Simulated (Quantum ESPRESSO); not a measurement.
# Carriers in CdH2 (invented, CdI2 type), part 5 of 6

Aim: where do the bands of CdH2 (invented, CdI2 type) have their extrema, how heavy are electrons and holes, and what Seebeck coefficient follows?

Quantum ESPRESSO 7.5; DFT PBE, scalar-relativistic, plane waves, SG15 norm-conserving pseudopotentials.

So far, gap on the ground-state mesh (eV): step 2 (a first look on a coarse mesh) 1.66; step 3 (relaxing the structure) 1.63. The relaxed cell has a = 3.170, c = 5.156 Å (conventional setting).

**7. Locating the extrema**

An extremum need not lie on a mesh point. Small steps around each candidate give slope and curvature, and a Newton step moves towards the true extremum.

Input file bands.in:

```
 &control
  verbosity = 'high'
    calculation='bands',
    prefix='x',
    outdir='./tmp',
    pseudo_dir='./pseudo',
 /
 &system
  nbnd = 20
    ibrav=0,
    nat=3,
    ntyp=2,
    ecutwfc=60.0,
    occupations='fixed',
 /
 &electrons
  diago_full_acc = .true.
  diago_thr_init = 1.0d-9
    conv_thr=1.0d-12,
    mixing_beta=0.7,
    electron_maxstep=100,
 /
ATOMIC_SPECIES
 Cd    112.4140  Cd.upf
 H       1.0080  H.upf
CELL_PARAMETERS angstrom
     3.169670941    0.000000000    0.000000000
    -1.584835470    2.745015557    0.000000000
     0.000000000    0.000000000    5.156278578
ATOMIC_POSITIONS crystal
 Cd     0.000000000   0.000000000   0.000000000
 H      0.333333333   0.666666667   0.197676118
 H      0.666666667   0.333333333   0.802323882
K_POINTS crystal
 19
   0.222222222  0.222222222  0.000000000 1
   0.254297237  0.206184715  0.000000000 1
   0.222222222  0.250000000  0.000000000 1
   0.222222222  0.222222222  0.052178196 1
   0.244902683  0.230523847  0.000000000 1
   0.244902683  0.191240137  0.000000000 1
   0.244902683  0.210881992  0.036895556 1
   0.244902683  0.210881992 -0.036895556 1
   0.222222222  0.241864077  0.036895556 1
   0.222222222  0.241864077 -0.036895556 1
   0.190147207  0.238259730  0.000000000 1
   0.222222222  0.194444444  0.000000000 1
   0.222222222  0.222222222 -0.052178196 1
   0.199541762  0.213920597  0.000000000 1
   0.199541762  0.253204308  0.000000000 1
   0.199541762  0.233562452 -0.036895556 1
   0.199541762  0.233562452  0.036895556 1
   0.222222222  0.202580367 -0.036895556 1
   0.222222222  0.202580367  0.036895556 1
```

The run is started by

```console
> OMP_NUM_THREADS=1 mpirun -n 4 pw.x -nk 4 -in bands.in > bands.out
```

Output:

```text
[banner, memory and clock lines left out]
Program PWSCF v.7.5

     Atomic positions and unit cell read from directory:
     ./tmp/x.save/

     Message from routine setup:
     using ibrav=0 with symmetry is DISCOURAGED, use correct ibrav instead

     G-vector sticks info

     bravais-lattice index     =            0
     lattice parameter (alat)  =       5.9898  a.u.
     unit-cell volume          =     302.7554 (a.u.)^3
     number of atoms/cell      =            3
     number of atomic types    =            2
     number of electrons       =        22.00
     number of Kohn-Sham states=           20
     kinetic-energy cutoff     =      60.0000  Ry
     charge density cutoff     =     240.0000  Ry
     Exchange-correlation= PBE
                           (   1   4   3   4   0   0   0)

     celldm(1)=   5.989810  celldm(2)=   0.000000  celldm(3)=   0.000000
     celldm(4)=   0.000000  celldm(5)=   0.000000  celldm(6)=   0.000000

     crystal axes: (cart. coord. in units of alat)
               a(1) = (   1.000000   0.000000   0.000000 )
               a(2) = (  -0.500000   0.866025   0.000000 )
               a(3) = (   0.000000   0.000000   1.626755 )

     reciprocal axes: (cart. coord. in units 2 pi/alat)
               b(1) = (  1.000000  0.577350 -0.000000 )
               b(2) = (  0.000000  1.154701  0.000000 )
               b(3) = (  0.000000 -0.000000  0.614721 )

     PseudoPot. # 1 for Cd read from file:
     ./pseudo/Cd.upf
     Pseudo is Norm-conserving, Zval = 20.0
     Using radial grid of  602 points,  6 beta functions with:
                l(1) =   0
                l(2) =   0
                l(3) =   1
                l(4) =   1
                l(5) =   2
                l(6) =   2

     PseudoPot. # 2 for H  read from file:
     ./pseudo/H.upf
     Pseudo is Norm-conserving, Zval =  1.0
     Using radial grid of  602 points,  2 beta functions with:
                l(1) =   0
                l(2) =   0

     atomic species   valence    mass     pseudopotential
     Cd               20.00   112.41400     Cd( 1.00)
     H                 1.00     1.00800     H ( 1.00)

     12 Sym. Ops., with inversion, found

   Cartesian axes

     site n.     atom                  positions (alat units)
         1        Cd     tau(   1) = (   0.0000000   0.0000000   0.0000000  )
         2        H      tau(   2) = (  -0.0000000   0.5773503   0.3215706  )
         3        H      tau(   3) = (   0.5000000   0.2886751   1.3051845  )

   Crystallographic axes

     site n.     atom                  positions (cryst. coord.)
         1        Cd     tau(   1) = (  0.0000000  0.0000000  0.0000000  )
         2        H      tau(   2) = (  0.3333333  0.6666667  0.1976761  )
         3        H      tau(   3) = (  0.6666667  0.3333333  0.8023239  )

     number of k points=    19
                       cart. coord. in units 2pi/alat
        k(    1) = (   0.2222222   0.3849002   0.0000000), wk =   0.1052632
        k(    2) = (   0.2542972   0.3849002   0.0000000), wk =   0.1052632
        k(    3) = (   0.2222222   0.4169752   0.0000000), wk =   0.1052632
        k(    4) = (   0.2222222   0.3849002   0.0320750), wk =   0.1052632
        k(    5) = (   0.2449027   0.4075806   0.0000000), wk =   0.1052632
        k(    6) = (   0.2449027   0.3622197   0.0000000), wk =   0.1052632
        [...]

                       cryst. coord.
        k(    1) = (   0.2222222   0.2222222   0.0000000), wk =   0.1052632
        k(    2) = (   0.2542972   0.2061847   0.0000000), wk =   0.1052632
        k(    3) = (   0.2222222   0.2500000   0.0000000), wk =   0.1052632
        k(    4) = (   0.2222222   0.2222222   0.0521782), wk =   0.1052632
        k(    5) = (   0.2449027   0.2305238   0.0000000), wk =   0.1052632
        k(    6) = (   0.2449027   0.1912401   0.0000000), wk =   0.1052632
        [...]

     Dense  grid:    19027 G-vectors     FFT dimensions: (  30,  30,  50)

     Dynamical RAM for                 wfc:       0.73 MB

     Dynamical RAM for     wfc (w. buffer):       0.73 MB

     Dynamical RAM for           str. fact:       0.58 MB

     Dynamical RAM for           local pot:       0.00 MB

     Dynamical RAM for          nlocal pot:       0.80 MB

     Dynamical RAM for                qrad:       2.49 MB

     Dynamical RAM for          rho,v,vnew:       1.90 MB

     Dynamical RAM for           G-vectors:       1.23 MB

     Dynamical RAM for          h,s,v(r/c):       0.07 MB

     Dynamical RAM for          <psi|beta>:       0.01 MB

     Dynamical RAM for                 psi:       1.45 MB

     Dynamical RAM for                hpsi:       1.45 MB

     Dynamical RAM for      wfcinit/wfcrot:       1.46 MB

     The potential is recalculated from file :
     ./tmp/x.save/charge-density

     Starting wfcs are random

     Band Structure Calculation
     Davidson diagonalization with overlap

     Computing kpt #:     1  of     5 on this pool

     Computing kpt #:     2  of     5 on this pool

     Computing kpt #:     3  of     5 on this pool

     Computing kpt #:     4  of     5 on this pool

     Computing kpt #:     5  of     5 on this pool

     ethr =  1.00E-09,  avg # of iterations = 28.5

     End of band structure calculation

          k = 0.2222 0.3849 0.0000 (  2377 PWs)   bands (ev):

   -96.3776 -57.4344 -57.4247 -57.4126  -2.9584  -2.4749  -2.4368  -2.1743
    -1.9103   0.9839   5.2578   9.0016  10.7396  12.3119  14.1450  15.6220
    18.9516  19.5957  22.4212  24.5584

          k = 0.2543 0.3849 0.0000 (  2371 PWs)   bands (ev):

   -96.3775 -57.4349 -57.4252 -57.4125  -2.9803  -2.4720  -2.4203  -2.1765
    -1.9097   1.2045   5.2705   8.7441  10.7073  12.4385  14.0102  15.4441
    18.4781  19.5842  22.3861  24.8375

          k = 0.2222 0.4170 0.0000 (  2381 PWs)   bands (ev):

   -96.3775 -57.4351 -57.4257 -57.4124  -2.9702  -2.4687  -2.4324  -2.1854
    -1.9125   1.3656   5.2851   8.5838  10.6646  12.4941  14.0012  15.2050
    18.4147  19.2775  22.7143  24.8192

          k = 0.2222 0.3849 0.0321 (  2374 PWs)   bands (ev):

   -96.3776 -57.4344 -57.4247 -57.4126  -2.9586  -2.4748  -2.4370  -2.1743
    -1.9099   0.9884   5.2474   9.0059  10.6884  12.3881  14.1432  15.5717
    19.0084  19.6781  22.4028  24.5548

     [... levels at further points cut ...]
          k = 0.2222 0.3622 0.0227 (  2373 PWs)   bands (ev):

   -96.3776 -57.4338 -57.4240 -57.4127  -2.9519  -2.4854  -2.4309  -2.1614
    -1.9135   0.7291   5.1922   9.3071  10.8178  12.2206  14.2765  15.9216
    19.2686  19.9825  22.1306  24.4310

     XML data file, pseudopotentials, collected wavefunctions
```

Wall time 2.5 s (4 MPI ranks of Arm Neoverse V1, shared host); peak memory 0.09 GiB.

**8. Search between mesh points**

Input file bands.in:

```
 &control
  verbosity = 'high'
    calculation='bands',
    prefix='x',
    outdir='./tmp',
    pseudo_dir='./pseudo',
 /
 &system
  nbnd = 20
    ibrav=0,
    nat=3,
    ntyp=2,
    ecutwfc=60.0,
    occupations='fixed',
 /
 &electrons
  diago_full_acc = .true.
  diago_thr_init = 1.0d-9
    conv_thr=1.0d-12,
    mixing_beta=0.7,
    electron_maxstep=100,
 /
ATOMIC_SPECIES
 Cd    112.4140  Cd.upf
 H       1.0080  H.upf
CELL_PARAMETERS angstrom
     3.169670941    0.000000000    0.000000000
    -1.584835470    2.745015557    0.000000000
     0.000000000    0.000000000    5.156278578
ATOMIC_POSITIONS crystal
 Cd     0.000000000   0.000000000   0.000000000
 H      0.333333333   0.666666667   0.197676118
 H      0.666666667   0.333333333   0.802323882
K_POINTS crystal
 19
   0.236574222  0.236574221  0.000000000 1
   0.247265893  0.231228386  0.000000000 1
   0.236574222  0.245833481  0.000000000 1
   0.236574222  0.236574221  0.017392732 1
   0.244134375  0.239341430  0.000000000 1
   0.244134375  0.226246860  0.000000000 1
   0.244134375  0.232794145  0.012298519 1
   0.244134375  0.232794145 -0.012298519 1
   0.236574222  0.243121506  0.012298519 1
   0.236574222  0.243121506 -0.012298519 1
   0.225882550  0.241920057  0.000000000 1
   0.236574222  0.227314962  0.000000000 1
   0.236574222  0.236574221 -0.017392732 1
   0.229014068  0.233807013  0.000000000 1
   0.229014068  0.246901583  0.000000000 1
   0.229014068  0.240354298 -0.012298519 1
   0.229014068  0.240354298  0.012298519 1
   0.236574222  0.230026936 -0.012298519 1
   0.236574222  0.230026936  0.012298519 1
```

Output:

```text
[banner, memory and clock lines left out]
Program PWSCF v.7.5

     Atomic positions and unit cell read from directory:
     ./tmp/x.save/

     Message from routine setup:
     using ibrav=0 with symmetry is DISCOURAGED, use correct ibrav instead

     G-vector sticks info

     bravais-lattice index     =            0
     lattice parameter (alat)  =       5.9898  a.u.
     unit-cell volume          =     302.7554 (a.u.)^3
     number of atoms/cell      =            3
     number of atomic types    =            2
     number of electrons       =        22.00
[...]
18.3655  19.1339  22.8683  24.8217

          k = 0.2366 0.4205 0.0000 (  2379 PWs)   bands (ev):

[...]
18.3219  19.0597  22.9485  24.8349

          k = 0.2366 0.4098 0.0107 (  2382 PWs)   bands (ev):

[...]
18.4858  19.1882  22.8212  24.7573

     [... levels at further points cut ...]
          k = 0.2366 0.4022 0.0076 (  2384 PWs)   bands (ev):

   -96.3775 -57.4349 -57.4255 -57.4124  -2.9642  -2.4689  -2.4374  -2.1853
    -1.9116   1.2866   5.2887   8.6673  10.6636  12.4649  14.0343  15.2629
    18.5837  19.2813  22.7234  24.7108

     XML data file, pseudopotentials, collected wavefunctions
```

It took 2.5 s on 4 MPI ranks; peak memory 0.09 GiB; 9.6 s of CPU time.

**9. Curvature at the band edges**

Central differences along 13 directions give the curvature at each extremum. Two step lengths are used, which the caption names.

Input file bands.in:

```
 &control
  verbosity = 'high'
    calculation='bands',
    prefix='x',
    outdir='./tmp',
    pseudo_dir='./pseudo',
 /
 &system
  nbnd = 20
    ibrav=0,
    nat=3,
    ntyp=2,
    ecutwfc=60.0,
    occupations='fixed',
 /
 &electrons
  diago_full_acc = .true.
  diago_thr_init = 1.0d-9
    conv_thr=1.0d-12,
    mixing_beta=0.7,
    electron_maxstep=100,
 /
ATOMIC_SPECIES
 Cd    112.4140  Cd.upf
 H       1.0080  H.upf
CELL_PARAMETERS angstrom
     3.169670941    0.000000000    0.000000000
    -1.584835470    2.745015557    0.000000000
     0.000000000    0.000000000    5.156278578
ATOMIC_POSITIONS crystal
 Cd     0.000000000   0.000000000   0.000000000
 H      0.333333333   0.666666667   0.197676118
 H      0.666666667   0.333333333   0.802323882
K_POINTS crystal
 106
   0.333333333  0.333333333  0.000000000 1
   0.353512085  0.323243957  0.000000000 1
   0.333333333  0.350808645  0.000000000 1
   0.333333333  0.333333333  0.032825889 1
   0.347601866  0.338555979  0.000000000 1
   0.347601866  0.313842156  0.000000000 1
   0.347601866  0.326199067  0.023211409 1
   0.347601866  0.326199067 -0.023211409 1
      [... 98 more points cut here ...]
```

Output:

```text
[banner, memory and clock lines left out]
Program PWSCF v.7.5

     Atomic positions and unit cell read from directory:
     ./tmp/x.save/

     Message from routine setup:
     using ibrav=0 with symmetry is DISCOURAGED, use correct ibrav instead

     G-vector sticks info

     bravais-lattice index     =            0
     lattice parameter (alat)  =       5.9898  a.u.
     unit-cell volume          =     302.7554 (a.u.)^3
     number of atoms/cell      =            3
     number of atomic types    =            2
     number of electrons       =        22.00
     number of Kohn-Sham states=           20
     kinetic-energy cutoff     =      60.0000  Ry
     charge density cutoff     =     240.0000  Ry
     Exchange-correlation= PBE
                           (   1   4   3   4   0   0   0)

     celldm(1)=   5.989810  celldm(2)=   0.000000  celldm(3)=   0.000000
     celldm(4)=   0.000000  celldm(5)=   0.000000  celldm(6)=   0.000000

     crystal axes: (cart. coord. in units of alat)
               a(1) = (   1.000000   0.000000   0.000000 )
               a(2) = (  -0.500000   0.866025   0.000000 )
               a(3) = (   0.000000   0.000000   1.626755 )

     reciprocal axes: (cart. coord. in units 2 pi/alat)
               b(1) = (  1.000000  0.577350 -0.000000 )
               b(2) = (  0.000000  1.154701  0.000000 )
               b(3) = (  0.000000 -0.000000  0.614721 )

     PseudoPot. # 1 for Cd read from file:
     ./pseudo/Cd.upf
     Pseudo is Norm-conserving, Zval = 20.0
     Using radial grid of  602 points,  6 beta functions with:
                l(1) =   0
                l(2) =   0
                l(3) =   1
                l(4) =   1
                l(5) =   2
                l(6) =   2

     PseudoPot. # 2 for H  read from file:
     ./pseudo/H.upf
     Pseudo is Norm-conserving, Zval =  1.0
     Using radial grid of  602 points,  2 beta functions with:
                l(1) =   0
                l(2) =   0

     atomic species   valence    mass     pseudopotential
     Cd               20.00   112.41400     Cd( 1.00)
     H                 1.00     1.00800     H ( 1.00)

     12 Sym. Ops., with inversion, found

   Cartesian axes

     site n.     atom                  positions (alat units)
         1        Cd     tau(   1) = (   0.0000000   0.0000000   0.0000000  )
         2        H      tau(   2) = (  -0.0000000   0.5773503   0.3215706  )
         3        H      tau(   3) = (   0.5000000   0.2886751   1.3051845  )

   Crystallographic axes

     site n.     atom                  positions (cryst. coord.)
         1        Cd     tau(   1) = (  0.0000000  0.0000000  0.0000000  )
         2        H      tau(   2) = (  0.3333333  0.6666667  0.1976761  )
         3        H      tau(   3) = (  0.6666667  0.3333333  0.8023239  )

     number of k points=   106
                       cart. coord. in units 2pi/alat
        k(    1) = (   0.3333333   0.5773503   0.0000000), wk =   0.0188679
        k(    2) = (   0.3535121   0.5773503   0.0000000), wk =   0.0188679
        k(    3) = (   0.3333333   0.5975290   0.0000000), wk =   0.0188679
        k(    4) = (   0.3333333   0.5773503   0.0201788), wk =   0.0188679
        k(    5) = (   0.3476019   0.5916188   0.0000000), wk =   0.0188679
        k(    6) = (   0.3476019   0.5630817   0.0000000), wk =   0.0188679
        [...]

                       cryst. coord.
        k(    1) = (   0.3333333   0.3333333   0.0000000), wk =   0.0188679
        k(    2) = (   0.3535121   0.3232440   0.0000000), wk =   0.0188679
        k(    3) = (   0.3333333   0.3508086   0.0000000), wk =   0.0188679
        k(    4) = (   0.3333333   0.3333333   0.0328259), wk =   0.0188679
        k(    5) = (   0.3476019   0.3385560   0.0000000), wk =   0.0188679
        k(    6) = (   0.3476019   0.3138422   0.0000000), wk =   0.0188679
        [...]

     Dense  grid:    19027 G-vectors     FFT dimensions: (  30,  30,  50)

     Dynamical RAM for                 wfc:       0.73 MB

     Dynamical RAM for     wfc (w. buffer):       0.73 MB

     Dynamical RAM for           str. fact:       0.58 MB

     Dynamical RAM for           local pot:       0.00 MB

     Dynamical RAM for          nlocal pot:       0.80 MB

     Dynamical RAM for                qrad:       2.49 MB

     Dynamical RAM for          rho,v,vnew:       1.90 MB

     Dynamical RAM for           G-vectors:       1.23 MB

     Dynamical RAM for          h,s,v(r/c):       0.07 MB

     Dynamical RAM for          <psi|beta>:       0.01 MB

     Dynamical RAM for                 psi:       1.45 MB

     Dynamical RAM for                hpsi:       1.45 MB

     Dynamical RAM for      wfcinit/wfcrot:       1.46 MB

     The potential is recalculated from file :
     ./tmp/x.save/charge-density

     Starting wfcs are random

     Band Structure Calculation
     Davidson diagonalization with overlap

     Computing kpt #:     1  of    27 on this pool

     Computing kpt #:     2  of    27 on this pool

     Computing kpt #:     3  of    27 on this pool

     Computing kpt #:     4  of    27 on this pool

     Computing kpt #:     5  of    27 on this pool

     Computing kpt #:     6  of    27 on this pool

     Computing kpt #:     7  of    27 on this pool

     Computing kpt #:     8  of    27 on this pool

     Computing kpt #:     9  of    27 on this pool

     Computing kpt #:    10  of    27 on this pool

     Computing kpt #:    11  of    27 on this pool

     Computing kpt #:    12  of    27 on this pool

     Computing kpt #:    13  of    27 on this pool

     Computing kpt #:    14  of    27 on this pool

     Computing kpt #:    15  of    27 on this pool

     Computing kpt #:    16  of    27 on this pool

[...]
Computing kpt #:    20  of    27 on this pool

     Computing kpt #:    21  of    27 on this pool

     Computing kpt #:    22  of    27 on this pool

     Computing kpt #:    23  of    27 on this pool

     Computing kpt #:    24  of    27 on this pool

     Computing kpt #:    25  of    27 on this pool

     Computing kpt #:    26  of    27 on this pool

     Computing kpt #:    27  of    27 on this pool

     ethr =  1.00E-09,  avg # of iterations = 26.9

     End of band structure calculation

          k = 0.3333 0.5774 0.0000 (  2400 PWs)   bands (ev):

   -96.3772 -57.4329 -57.4329 -57.4120  -2.7369  -2.7369  -2.2873  -2.2873
    -2.0077   4.0577   4.0577   6.8923  12.0436  12.0436  12.5944  15.9233
    15.9233  17.3174  25.8183  25.8183

          k = 0.3535 0.5774 0.0000 (  2396 PWs)   bands (ev):

   -96.3772 -57.4336 -57.4322 -57.4120  -2.7814  -2.6916  -2.3141  -2.2612
    -2.0063   3.8409   4.2533   6.9186  11.8955  12.1011  12.7048  15.6908
    16.1314  17.3638  25.5569  25.9561

          k = 0.3333 0.5975 0.0000 (  2394 PWs)   bands (ev):

   -96.3772 -57.4336 -57.4322 -57.4120  -2.7830  -2.6901  -2.3153  -2.2598
    -2.0065   3.8497   4.2438   6.9193  11.9219  12.0672  12.7122  15.7103
    16.1054  17.3704  25.5186  25.9918

          k = 0.3333 0.5774 0.0202 (  2394 PWs)   bands (ev):

   -96.3772 -57.4329 -57.4329 -57.4120  -2.7370  -2.7370  -2.2874  -2.2874
    -2.0076   4.0587   4.0587   6.8949  12.0288  12.0288  12.5723  15.9523
    15.9523  17.3549  25.7908  25.7908

     [... levels at further points cut ...]
          k = 0.2596 0.3859-0.0233 (  2373 PWs)   bands (ev):

   -96.3775 -57.4350 -57.4252 -57.4125  -2.9862  -2.4721  -2.4156  -2.1759
    -1.9097   1.2575   5.2599   8.6947  10.6959  12.4581  14.0020  15.3997
    18.4008  19.6290  22.3384  24.9822

     XML data file, pseudopotentials, collected wavefunctions
```

Elapsed: 11 s, on 4 MPI ranks; peak memory 0.09 GiB; 43 s of CPU time.

This step gave:

```
gap                             : 1.601 eV
least direct gap at the extrema : 2.835 eV
```

Principal masses from central differences at 0.008 and 0.03 1/Å; none where several bands meet, where no mass tensor could be fitted or where the gap at the point is too small for a parabola; 0.04 and 0.08 1/Å away from Γ, extrapolated to zero step, since the plane-wave count jumps with k. Band extrema:

```csv
band,point,k1,k2,k3,valleys in the zone,degeneracy,E - E_VBM (eV),direct gap there (eV),m1 (m_e),m2 (m_e),m3 (m_e),DOS mass of one valley (m_e),conductivity mass (m_e),non-parabolicity (1/eV)
conduction,K,0.3333,0.3333,0,2,1,1.601,2.835,0.224,0.224,2.37,0.493,0.321,-
valence,Γ-K 0.71,0.2363,0.2363,0,6,1,0,3.29,0.353,0.651,2.18,0.794,0.621,-
```

Cartesian directions of the cell. Directional masses, by row:

```csv
band,point,branch from the edge,offset from the edge (eV),m along 100 (m_e),m along 010 (m_e),m along 001 (m_e),m along 110 (m_e),m along 101 (m_e),m along 011 (m_e),m along 111 (m_e)
conduction,K,1,0,0.224,0.224,2.38,0.224,0.41,0.41,0.321
valence,Γ-K 0.71,1,0,0.544,0.4,2.05,0.365,0.991,0.63,0.513
```

The band alignment (eV, zero at the valence-band maximum):

```
                  energy (eV)
    conduction K         1.60
valence Γ-K 0.71         0.00
```

The refined gap is 1.601 eV, 33 meV under the value on the ground-state mesh, which misses an extremum.

[end of part 5 of 6]

[Launcher and loader lines and one remark on files are left out of these logs.]

[Logs are printed without paths, hosts, clocks, repeated set-up lines and the standing remarks that a program may print on its own settings, such as how far it seeks lower states.]

[Hosts, paths, dates, database ids (printed as entryN), source tags and the programs' standing remarks are cut or masked in the printed files.]
